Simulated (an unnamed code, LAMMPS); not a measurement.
# Molecular dynamics of glassy 75Sc2O3-25SiO2 (mol %) (72 atoms), part 2 of 2

How do the atoms of glassy 75Sc2O3-25SiO2 (mol %) (72 atoms) move, and what local order do they keep?

unnamed code; Kohn-Sham DFT, PBE, PAW (set soft_2), plane waves.

The cell: 24 Sc, 4 Si and 44 O. The quench rate of 5 K/ps far exceeds what a furnace or splat quench reaches. The network of bonds at the start is that of the classical potential that made the cell. The Brillouin zone is sampled at Γ only, in a cell whose shortest periodic width is 10 Å.

So far, density (g/cm³): step 4 (local order late in the run) 3.41.

## Step 5: Single point at the last frame (continued)

ELF in the bc plane at fractional x = 0.010, with atoms of Sc and Si and O within 0.2 Å of it. It is the smooth field of the valence electrons, not physical close to the nuclei.

Values, 13 rows by 16 columns, each cell a mean:
```
0.07 0.02 0.19 0.42 0.20 0.57 0.66 0.71 0.37 0.53 0.54 0.40 0.64 0.77 0.45 0.09
0.01 0.05 0.15 0.17 0.07 0.29 0.61 0.43 0.29 0.45 0.31 0.22 0.72 0.79 0.68 0.20
0.01 0.04 0.13 0.15 0.07 0.04 0.07 0.24 0.74 0.64 0.70 0.18 0.37 0.34 0.20 0.06
0.27 0.04 0.08 0.11 0.05 0.23 0.29 0.17 0.62 0.75 0.54 0.45 0.61 0.65 0.12 0.30
0.75 0.22 0.39 0.49 0.12 0.46 0.67 0.33 0.13 0.23 0.13 0.22 0.51 0.33 0.47 0.76
0.75 0.33 0.16 0.28 0.15 0.20 0.38 0.24 0.05 0.21 0.62 0.68 0.42 0.12 0.69 0.62
0.49 0.15 0.59 0.73 0.70 0.29 0.10 0.07 0.04 0.39 0.76 0.59 0.75 0.15 0.30 0.61
0.04 0.18 0.76 0.70 0.77 0.41 0.18 0.19 0.06 0.17 0.61 0.69 0.42 0.09 0.10 0.08
0.04 0.05 0.32 0.41 0.39 0.18 0.16 0.21 0.06 0.02 0.07 0.11 0.12 0.31 0.41 0.22
0.16 0.04 0.02 0.18 0.53 0.63 0.33 0.12 0.03 0.10 0.47 0.60 0.50 0.19 0.19 0.25
0.70 0.36 0.03 0.25 0.66 0.69 0.35 0.06 0.02 0.20 0.70 0.80 0.71 0.28 0.50 0.73
0.77 0.44 0.23 0.46 0.29 0.23 0.17 0.19 0.06 0.11 0.29 0.43 0.33 0.17 0.67 0.65
0.64 0.16 0.56 0.65 0.53 0.33 0.72 0.73 0.28 0.61 0.55 0.41 0.13 0.18 0.27 0.65
```
Columns run along b (9.7 Å), rows up along c (9.7 Å). Atoms in or near the plane, at fractional coordinates: Sc at (0.63, 0.99), Si at (0.36, 0.35), Si at (0.87, 0.24), O at (0.70, 0.49), O at (0.42, 0.96), O at (0.98, 0.11), O at (0.58, 0.78), O at (0.22, 0.45), O at (0.97, 0.58).

Valence density in the bc plane at fractional x = 0.010, with atoms of Sc and Si and O within 0.2 Å of it. It is the smooth field of the valence electrons, not physical close to the nuclei.

Ten even steps from '0' (0.0 e/Å³) to '9' (6.8 e/Å³), each cell a mean:
```
000012200159720289620110000
000000000036510034201342000
000000000001100000001342000
000000000000001220000110000
000000000000003762000100000
000000000000003872013420000
000000000000001221026851000
000011000000000000015641000
200012100000000000001110024
610011000000000000000000159
410000000000000001231000147
100002210000000002784000011
000026730000000002673000000
000026731000000000121000000
000002210000000000000000000
000000000000000000000000000
000000000000000000000000000
000000000000000000000000000
000000001100000000111000000
100000001000000000121000012
510000000000000000010000147
610012210000000000000000148
200037620000000034200000013
000037620024310289720000000
```
Columns run along b (9.7 Å), rows up along c (9.7 Å). Atoms in or near the plane, at fractional coordinates: Sc at (0.63, 0.99), Si at (0.36, 0.35), Si at (0.87, 0.24), O at (0.70, 0.49), O at (0.42, 0.96), O at (0.98, 0.11), O at (0.58, 0.78), O at (0.22, 0.45), O at (0.97, 0.58).

Mean Löwdin charges: O -0.74, Sc +1.21, Si +1.58 e (they miss 0.46 % of the electrons, so they add up to more than the cell's charge). The largest share in the top eV of filled states is O p (92 % of the projected weight), and in the lowest eV of empty states Sc d (87 % of the projected weight).

Local excerpt of 11 atoms (numbers count through the whole input) about O54, which has 2 bonded neighbours where the commonest count for O is 4; x, y, z are measured from there.

| atom | x | y | z | distance (Å) | bonds | Löwdin charge (e) | Fx | Fy | Fz (eV/Å) |
| --- | --- | --- | --- | --- | --- | --- | --- | --- | --- |
| O54 | 0.00 | 0.00 | 0.00 | 0.00 | 2 | -0.77 | -1.34 | -0.22 | 0.15 |
| Si26 | 1.33 | 0.65 | -0.47 | 1.55 | 4 | 1.64 | 2.77 | 0.98 | 1.97 |
| Sc22 | -1.68 | -0.66 | 0.89 | 2.01 | 6 | 1.28 | 0.43 | 0.19 | 1.28 |
| O52 | 2.08 | 1.55 | 0.87 | 2.74 | 3 | -0.75 | -1.29 | 0.17 | -1.49 |
| O46 | 2.59 | -0.33 | -0.84 | 2.74 | 3 | -0.75 | 0.10 | -2.05 | -1.14 |
| O62 | 1.54 | 1.59 | -1.76 | 2.83 | 3 | -0.76 | -0.88 | 1.24 | -1.08 |
| O71 | -0.24 | -1.75 | 2.33 | 2.92 | 3 | -0.73 | 1.13 | 0.83 | 0.37 |
| O42 | -0.96 | 0.92 | -2.63 | 2.95 | 3 | -0.75 | 0.63 | -2.23 | -1.44 |
| O61 | -1.83 | -2.44 | -0.32 | 3.07 | 4 | -0.72 | -0.43 | -0.40 | -0.66 |
| O39 | -1.83 | 1.30 | 2.15 | 3.10 | 3 | -0.79 | -0.27 | 0.69 | -0.31 |
| O49 | -3.16 | -0.19 | -0.53 | 3.21 | 4 | -0.68 | 0.40 | -1.52 | 1.27 |

The column of bonds counts only the pairs O-Sc within 2.88 Å, O-Si within 2.16 Å; other neighbours, such as metal atoms beside each other in a compound, aren't counted, and periodic images can show an atom twice.

## Step 6: Changed: scf.initial_density.chi_scale = 0.0

Changed here: scf.initial_density.chi_scale = 0.0.

Contents of input.yaml:

```yaml
crystal:
  lattice:
    - [9.73579, 0.0, 0.0]
    - [0.0, 9.73579, 0.0]
    - [0.0, 0.0, 9.73579]
  atoms:
    [... the 72 atom lines of step 5 ...]
kpoints:
  mp_grid: { grid: [1, 1, 1] }
hamiltonian:
  xc: pbe
scf:
  occupations: { method: fixed }
  initial_density: { chi_scale: 0.0 }
output:
  forces: true
  stress: true
  populations: intrinsic
  dos:
    method: { smearing: { sigma: 0.1 } }
    de: 0.1
    projected: { site_lists: { O: [O], Sc: [Sc], Si: [Si] } }
  eigenvalues: true
```

Started as:

```
$ dft run input.yaml --threads 4 --pin off --max-ram 8192MiB --backend cpu --events-out ev --progress --plain --runs-dir out
```

Run time: 16 s. Hardware: 4 threads of Arm Neoverse V2, shared host; peak memory 1.2 GiB; 59 s of CPU time.

Geometry and reference: those of the single point at the last frame.

Forces differ from those of the single point at the last frame by 0.017 meV/Å r.m.s., 0.0017 % of their size.

## Step 7: Results

```yaml
mean_temperature_second_half: 689.4 K
temperature_swing_second_half: 42.15 K
slope_of_the_conserved_energy_against_time_by_least_squares: 0.0315 meV/atom/ps
free_energy_per_atom: -1095.7144 eV/atom
pressure: -3.16 GPa
r_m_s_force_component: 0.9663 eV/Å
spacing_of_highest_filled_and_lowest_empty_level: 3.216 eV
wall_time_of_the_3_dft_runs: 17 min
```

Over the second half of 200 fs the temperature averages 689 K with swings of 42 K r.m.s. The conserved energy stays within 0.10 meV/atom, peak to peak. The mean temperature of 689 K lies well off the 900 K of the input: without a thermostat, part of the starting kinetic energy flows into potential energy (about half from a start near a minimum). The count of bonds goes from 150 in the first frame to 157 in the last, by one set of cutoffs: 2 pairs passed out of them and 9 came within. The run spans 0.20 ps, too short for its means to be equilibrium values. With the cutoffs above, 50 % of O atoms have 4, 62 % of Sc atoms have 6 and all Si atoms have 4 bonded neighbours. The highest filled and lowest empty levels differ by 3.22 eV (at Γ alone); a semilocal functional tends to put such gaps too low. In a disordered cell it changes from sample to sample, and tail or defect levels can set it.

Caveats: The starting topology of bonds comes from the classical model; in DFT 2 of its 150 bonded pairs passed out of the cutoffs and 9 came within them. The pressure of -3.2 GPa is that of one thermal frame at a volume set beforehand, without the kinetic term.

[Logs are printed without paths, hosts, clocks, repeated set-up lines and the standing remarks that a program may print on its own settings, such as how far it seeks lower states.]

[Hosts, paths, dates, database ids (printed as entryN), source tags and the programs' standing remarks are cut or masked in the printed files.]
